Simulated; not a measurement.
## W2CO2 MXene monolayer in a perpendicular field

Aim: how the W2CO2 MXene monolayer screens a field along its normal, and what the field does to its bands. A positive field points along +c.

Method: plane-wave DFT, PBE-D3(BJ), built-in PAW (set soft_1); PAW set soft_1.

Report form: the programs' logs are mostly left out.

**1. Set-up**

The cell holds 5 atoms: 2 O, 2 W and 1 C. Its edges and angles: a = 3.125 Å, b = 3.125 Å, c = 40.384 Å, α = 90.0°, β = 90.0°, γ = 120.0°. Vacuum lies along c.

**2. Relaxation**

The starting cell is a guess, so the in-plane lattice and the atoms are relaxed first, with the slab cut off from its images along the normal.

input.yaml reads:

```yaml
crystal:
  lattice:
    - [3.125408, 0.0, 0.0]
    - [-1.562704, 2.7066827252, 0.0]
    - [0.0, 0.0, 40.3843915802]
  atoms:
    - { symbol: O, position: [0.3333333333, 0.6666666667, 0.4420024495] }
    - { symbol: W, position: [0.6666666667, 0.3333333333, 0.4694633822] }
    - { symbol: C, position: [0.0, 0.0, 0.5] }
    - { symbol: W, position: [0.3333333333, 0.6666666667, 0.5305366178] }
    - { symbol: O, position: [0.6666666667, 0.3333333333, 0.5579975505] }
  periodic: [true, true, false]
kpoints:
  mp_grid: { grid: [12, 12, 1] }
hamiltonian:
  xc: pbe
  dispersion: d3bj
  pseudopotentials: { kind: paw, paw: { folder: soft_1 } }
scf:
  occupations: { method: fermi_dirac, width: 0.05 }
  convergence: { dr2_threshold: 1.0e-09 }
relax:
  f_tol: 0.004
  max_steps: 90
  cell: {}
output:
  write_potential: true
  write_density: true
  volumetric_format: npy
```

On the command line:

```sh
$ dft run input.yaml --threads 2 --pin off --max-ram 3072MiB --backend cpu --events-out ev --progress --plain --runs-dir out
```

Run time: 62 s. Hardware: 2 threads of Arm Neoverse V1, shared host; peak memory 0.62 GiB.

The steps of the relaxation:

```
step  energy less that of the first step (eV)  largest force component (eV/Å)  volume (Å³)
   1                                   0.0000                          2.5315       341.63
   2                                  -0.3118                          2.3115       335.86
   3                                  -0.4442                          1.1319       331.22
   4                                  -0.4973                          0.3332       334.50
   5                                  -0.5010                          0.0350       335.70
   6                                  -0.5012                          0.0019       335.40
  7*                                  -0.4990                          0.0017       335.40
   8                                  -0.4991                          0.0001       335.32
  9*                                  -0.4990                          0.0002       335.32
```

Relaxation steps marked * repeat the geometry before them on a plane-wave basis chosen anew for their cell, so energy and pressure can jump there.

The run keeps the 12 symmetry operations that it works with, so distortions that break them were not tested.

```
cell as run  before  after  change
      a (Å)   3.125  3.096  -0.9 %
      b (Å)   3.125  3.096  -0.9 %
```

The atoms that moved most (Å, along periodic axes as changes of fractional coordinates times the final cell, across vacuum about the mean position):

```
atom     dx     dy      dz  length
  W2  0.000  0.000   0.128   0.128
  W4  0.000  0.000  -0.128   0.128
  O5  0.000  0.000  -0.098   0.098
  O1  0.000  0.000   0.098   0.098
```

The relaxed structure:

```xyz
5
Lattice="3.0964 0.0000 0.0000 -1.5482 2.6816 0.0000 0.0000 0.0000 40.3844" Properties=species:S:1:pos:R:3
O     0.0000    1.7877   17.9477
W     1.5482    0.8939   19.0869
C     0.0000    0.0000   20.1922
W     0.0000    1.7877   21.2975
O     1.5482    0.8939   22.4367
```

Numbers from this step:

| Item | Value |
| --- | --- |
| energy at zero smearing | -22158.1576 eV |

The lattice constant a goes from 3.125 to 3.096 Å.

**3. Atoms held, field 0**

A sawtooth potential applies the field, turning back in the middle of the vacuum. With the dipole correction the typed value is the field outside the slab. The induced dipole is small, so the SCF threshold is tight.

The cell differs from the one that the last finished run ended in (c 40.384 → 22.489 Å).

input.yaml reads:

```yaml
crystal:
  lattice:
    - [3.0964058859, 0.0, 0.0]
    - [-1.548202943, 2.6815661576, 0.0]
    - [0.0, 0.0, 22.4890332622]
  atoms:
    - { symbol: O, position: [0.3333333333, 0.6666666667, 0.4001950593] }
    - { symbol: W, position: [0.6666666667, 0.3333333333, 0.4508520143] }
    - { symbol: C, position: [0.0, 0.0, 0.5] }
    - { symbol: W, position: [0.3333333333, 0.6666666667, 0.5491479857] }
    - { symbol: O, position: [0.6666666667, 0.3333333333, 0.5998049407] }
kpoints:
  mp_grid: { grid: [18, 18, 1] }
  band_path:
    path: [[0, 0, 0], [0.5, 0, 0], [0.33333333, 0.33333333, 0], [0, 0, 0]]
    npoints: 16
hamiltonian:
  xc: pbe
  dispersion: d3bj
  pseudopotentials: { kind: paw, paw: { folder: soft_1 } }
scf:
  occupations: { method: fermi_dirac, width: 0.02585 }
  convergence: { dr2_threshold: 1.0e-10 }
efield:
  axis: 3
  dipole_correction: true
  ramp_position: 0.97
  ramp_width: 0.06
  amplitude: 0
output:
  dos: { projected: true, e_range: [-6, 5] }
  write_potential: true
  write_density: true
  volumetric_format: npy
  elf: true
```

Run time: 22 s. Hardware: 2 threads; peak memory 0.5 GiB.

Numbers from this step:

| Property | Result |
| --- | --- |
| energy at zero smearing | -22158.1554 eV |
| work function, upper face | 5.854 eV |
| dipole along the normal | 3.43e-7 e·Å |

Running mean over a fixed 2.7 Å (it still follows the layers) of the planar mean; the ramp of the sawtooth is left out. The electron's electrostatic potential energy less the Fermi level by z:

```
z (Å)  electron's electrostatic potential energy less the Fermi level (eV)
  3.0                                                                 5.85
  3.5                                                                 5.85
  4.0                                                                 5.85
  4.5                                                                 5.85
  5.0                                                                 5.85
  5.5                                                                 5.85
  6.0                                                                 5.85
  6.5                                                                 5.82
  7.0                                                                 5.62
  7.5                                                                 4.37
  8.0                                                                 1.78
  8.5                                                                -1.82
  9.0                                                                -6.08
  9.5                                                                -9.94
 10.0                                                                -12.7
 10.5                                                                -14.1
 11.0                                                                -15.0
 11.5                                                                -15.0
 12.0                                                                -14.1
 12.5                                                                -12.6
 13.0                                                                -9.86
 13.5                                                                -5.98
 14.0                                                                -1.73
 14.5                                                                 1.85
 15.0                                                                 4.42
 15.5                                                                 5.63
 16.0                                                                 5.82
 16.5                                                                 5.85
 17.0                                                                 5.85
 17.5                                                                 5.85
 18.0                                                                 5.85
 18.5                                                                 5.85
 19.0                                                                 5.85
 19.5                                                                 5.85
```

The density of states has structure finer than the step of the table below, so its rows give means over 0.2 eV, whole bins alone (the curve runs from -6 to 1.64 eV). Peaks (eV: height): -5.78: 6.51, -5.61: 8.22, -5.34: 8.69, -4.98: 11.0, -4.37: 5.44, -3.46: 5.67, 0.70: 5.12.

The density of states by energy, zero at the Fermi level; means over each step:

```
energy (eV)  density of states (states/eV a cell)
       -5.8                                  3.78
       -5.6                                  3.55
       -5.4                                  3.99
       -5.2                                  4.78
       -5.0                                  6.28
       -4.8                                  3.91
       -4.6                                  3.07
       -4.4                                  3.59
       -4.2                                  3.01
       -4.0                                  2.17
       -3.8                                  1.67
       -3.6                                  2.10
       -3.4                                  2.98
       -3.2                                 0.732
       -3.0                                 0.680
       -2.8                                  1.18
       -2.6                                  1.35
       -2.4                                  1.59
       -2.2                                  2.61
       -2.0                                  1.41
       -1.8                                  1.19
       -1.6                                  1.05
       -1.4                                 0.983
       -1.2                                  1.13
       -1.0                                  1.08
       -0.8                                  1.55
       -0.6                                  1.66
       -0.4                                  1.42
       -0.2                                  1.44
        0.0                                  1.50
        0.2                                  1.48
        0.4                                  1.84
        0.6                                  2.58
        0.8                                  3.98
        1.0                                  2.82
        1.2                                  1.83
        1.4                                  1.68
```

Projected DOS per atom over height of the atomic layer and energy from the Fermi level. Layers: O W C W O from below.

Values in states/eV, 22 rows by 5 columns, each cell a mean:
```
0.08 0.79 0.23 0.79 0.08
0.08 0.99 0.11 0.99 0.08
0.13 1.56 0.18 1.56 0.13
0.08 0.79 0.13 0.79 0.08
0.09 0.59 0.11 0.59 0.09
0.12 0.53 0.11 0.53 0.12
0.19 0.57 0.15 0.57 0.19
0.16 0.35 0.09 0.35 0.16
0.16 0.31 0.08 0.31 0.16
0.18 0.31 0.09 0.31 0.18
0.30 0.53 0.11 0.53 0.30
0.38 0.48 0.09 0.48 0.38
0.41 0.22 0.12 0.22 0.41
0.26 0.05 0.15 0.05 0.26
0.88 0.15 0.46 0.15 0.88
0.57 0.14 0.28 0.14 0.57
0.79 0.24 0.39 0.24 0.79
1.12 0.46 0.44 0.46 1.12
1.40 0.49 0.33 0.49 1.40
1.89 0.63 0.19 0.63 1.89
1.25 0.58 0.15 0.58 1.25
0.81 0.56 0.41 0.56 0.81
```
Columns: height of the atomic layer (Å) from 9 to 13.5; rows upwards: energy from the Fermi level (eV) from -5.96 to 1.6.

The electronic bands at the labelled points (eV, zero at the Fermi level):

```
  point  band 19  band 20  band 21  band 22  band 23  band 24  band 25  band 26
      Γ    -2.86    -2.86    -2.59    -2.59    -0.82     0.68     0.68     1.45
halfway    -4.26    -3.37    -2.48    -0.75     0.26     1.03     1.72     2.03
      M    -3.80    -3.37    -2.78     0.58     0.63     1.70     1.72     1.77
halfway    -4.72    -3.72    -1.90     0.13     0.23     1.78     1.83     2.14
      K    -4.61    -4.61    -0.70    -0.60    -0.60     1.86     1.86     2.55
halfway    -4.25    -3.57    -1.89    -1.22     0.83     1.28     1.73     2.02
      Γ    -2.86    -2.86    -2.59    -2.59    -0.82     0.68     0.68     1.45
```

Valence density in the ca plane at fractional y = 0.333, with atoms of W and O within 0.2 Å of it. It is the smooth field of the valence electrons, not physical close to the nuclei.

Ten steps, logarithmic in the rise over the least value, from '0' (0.0 e/Å³) to '9' (7.5 e/Å³), each cell a mean:
```
00000000000000001235776443334554210000000000
00000000000000001247998533335887410000000000
00000000000000001258998633236998520000000000
00000000000000001247898533335787410000000000
00000000000000001235665444444554200000000000
00000000000000012343344444554322100000000000
00000000000000012443334455554321000000000000
00000000000000012333444444444332100000000000
```
Columns run along c (16.0 Å, from fractional 0.12 to 0.83 of the cell), rows up along a (3.1 Å). Atoms in or near the plane, at fractional coordinates: W at (0.45, 0.67), O at (0.60, 0.67).

Electrostatic potential energy in the ca plane at fractional y = 0.333, with atoms of W and O within 0.2 Å of it. With pseudopotentials it is smooth inside the atoms' cores, unlike the true potential.

Ten even steps from '0' (-43 eV) to '9' (7 eV), each cell a mean:
```
99999999999999999999874113678777778999999999
99999999999999999999851000478886114999999999
99999999999999999999840000378885002899999999
99999999999999999999851000478887215999999999
99999999999999999999875224777777779999999999
99999999999999999999988777776546789999999999
99999999999999999999988888776435789999999999
99999999999999999999987667776556889999999999
```
Columns run along c (16.0 Å, from fractional 0.07 to 0.78 of the cell; values clipped at the 3rd and 97th percentile), rows up along a (3.1 Å). Atoms in or near the plane, at fractional coordinates: W at (0.45, 0.67), O at (0.60, 0.67).

ELF in the ca plane at fractional y = 0.333, with atoms of W and O within 0.2 Å of it. It is the smooth field of the valence electrons, not physical close to the nuclei.

Values, 5 rows by 16 columns, each cell a mean:
```
0.00 0.00 0.00 0.00 0.00 0.05 0.19 0.54 0.36 0.24 0.52 0.73 0.24 0.01 0.00 0.00
0.00 0.00 0.00 0.00 0.00 0.02 0.23 0.46 0.45 0.19 0.60 0.74 0.38 0.02 0.00 0.00
0.00 0.00 0.00 0.00 0.00 0.06 0.20 0.53 0.36 0.24 0.52 0.73 0.24 0.01 0.00 0.00
0.00 0.00 0.00 0.00 0.01 0.23 0.49 0.23 0.49 0.31 0.22 0.20 0.03 0.00 0.00 0.00
0.00 0.00 0.00 0.00 0.01 0.23 0.50 0.22 0.50 0.31 0.21 0.18 0.03 0.00 0.00 0.00
```
Columns run along c (16.0 Å, from fractional 0.12 to 0.83 of the cell), rows up along a (3.1 Å). Atoms in or near the plane, at fractional coordinates: W at (0.45, 0.67), O at (0.60, 0.67).

The work function of the upper face is 5.85 eV.

**4. Atoms held, field 0.1 V/Å**

input.yaml, as its differences from that of step 3:

```diff
@@ -26,7 +26,6 @@
   dipole_correction: true
-  ramp_position: 0.97
-  ramp_width: 0.06
-  amplitude: 0
+  ramp_position: 0.9271
+  ramp_width: 0.1458
+  amplitude: 0.1
 output:
-  dos: { projected: true, e_range: [-6, 5] }
   write_potential: true
@@ -34,2 +33 @@
   volumetric_format: npy
-  elf: true
```

Wall time 21 s (2 threads); peak memory 0.48 GiB.

The dipole is 0.0250 e·Å.

**5. Atoms held, field -0.1 V/Å**

input.yaml, as its differences from that of step 4:

```diff
@@ -28,3 +28,3 @@
   ramp_width: 0.1458
-  amplitude: 0.1
+  amplitude: -0.1
 output:
```

Elapsed: 21 s, on 2 threads; peak memory 0.48 GiB; 42 s of CPU time.

The dipole is -0.0250 e·Å.

**6. Response, atoms held**

This step: plane-wave DFT, PBE-D3(BJ), built-in PAW (set soft_1); response to a field along the normal, atoms held; PAW set soft_1.

The dipoles give the slope, and the difference of two potentials shows where the field is screened.

This step gave:

- equivalent conductor thickness p/(ε₀AE): 5.455 Å
- distance between the outer atoms: 4.489 Å

The dipole of the cell by applied field:

```
applied field (V/Å)  dipole of the cell (e·Å)
            -0.1000                   -0.0250
             0.0000                    3.4e-7
             0.1000                    0.0250
```

Local field over the applied field, running mean. From the potentials at -0.1 and 0.1 V/Å; running mean over 2.5 Å. Local field over applied field against z:

z (Å), local field over applied field and a bar:
```
      4.5      1.000 ##############################
      5.0      0.999 ##############################
      5.5      0.998 ##############################
      6.0      0.993 ##############################
      6.5      0.976 #############################
      7.0      0.927 ############################
      7.5      0.822 #########################
      8.0      0.673 ####################
      8.5      0.498 ###############
      9.0      0.328 #########
      9.5      0.182 #####
     10.0      0.085 ##
     10.5      0.034 
     11.0      0.019 
     11.5      0.019 
     12.0      0.035 
     12.5      0.087 ##
     13.0      0.185 #####
     13.5      0.331 ##########
     14.0      0.502 ###############
     14.5      0.677 ####################
     15.0      0.825 #########################
     15.5      0.929 ############################
     16.0      0.977 #############################
     16.5      0.993 ##############################
     17.0      0.998 ##############################
     17.5      0.999 ##############################
     18.0      1.000 ##############################
```

Electrons, planar mean, per unit field. The induced electron density by z:

```
z (Å)  induced electron density (e/Å³ per V/Å)
  4.5                                   5.5e-7
  5.0                                   2.0e-6
  5.5                                   7.3e-6
  6.0                                   2.7e-5
  6.5                                   9.5e-5
  7.0                                   3.2e-4
  7.5                                  0.00101
  8.0                                  0.00260
  8.5                                  0.00344
  9.0                                  0.00187
  9.5                                   7.6e-4
 10.0                                   4.7e-4
 10.5                                   2.7e-4
 11.0                                   4.1e-4
 11.5                                  -4.3e-4
 12.0                                  -2.7e-4
 12.5                                  -4.5e-4
 13.0                                  -8.3e-4
 13.5                                 -0.00185
 14.0                                 -0.00347
 14.5                                 -0.00256
 15.0                                  -9.8e-4
 15.5                                  -3.2e-4
 16.0                                  -9.3e-5
 16.5                                  -2.6e-5
 17.0                                  -7.0e-6
 17.5                                  -1.9e-6
 18.0                                  -5.4e-7
```

By hand: between -0.1 and 0.1 V/Å the dipole changes by 0.05006 e·Å, a slope of 0.2503 e·Å²/V. A perfect conductor of thickness t has p = ε₀AEt, so t = 180.95 × 0.2503 / 8.303 = 5.45 Å (e/ε₀ = 180.95 V·Å, A in Å²).

The induced dipole is that of a conductor 5.45 Å thick.

**7. Outcome**

| Property | Result |
| --- | --- |
| gap without field | none |
| work function, upper face | 5.85 eV |
| equivalent conductor thickness, atoms held | 5.45 Å |

What this shows: The induced dipole equals that of a perfect conductor 5.45 Å thick, while the outer atoms lie 4.49 Å apart. There is no gap over 0.03 eV, with or without the field. The main runs have no spin polarisation; a magnetic state could lie lower and would change these results. Spin-orbit coupling is left out, which matters for the bands of elements this heavy. The MXene's terminations sit over the metal atoms of its far layer; the site over carbon or nitrogen, which some compounds prefer, was not run.

[Logs are printed without paths, hosts, clocks, repeated set-up lines and the standing remarks that a program may print on its own settings, such as how far it seeks lower states.]

[Hosts, paths, dates, database ids (printed as entryN), source tags and the programs' standing remarks are cut or masked in the printed files.]

[Maps of the electrostatic potential energy from the program leave out the sawtooth potential of an applied field or a dipole correction, so their vacuum need not be flat; planar profiles and work functions include it.]

[The density of states shown here was stored with 400 of the rows of the run's finer table, so its peaks can read low, often by over a quarter, or be missed, and its means over a window can be off by a tenth or more.]
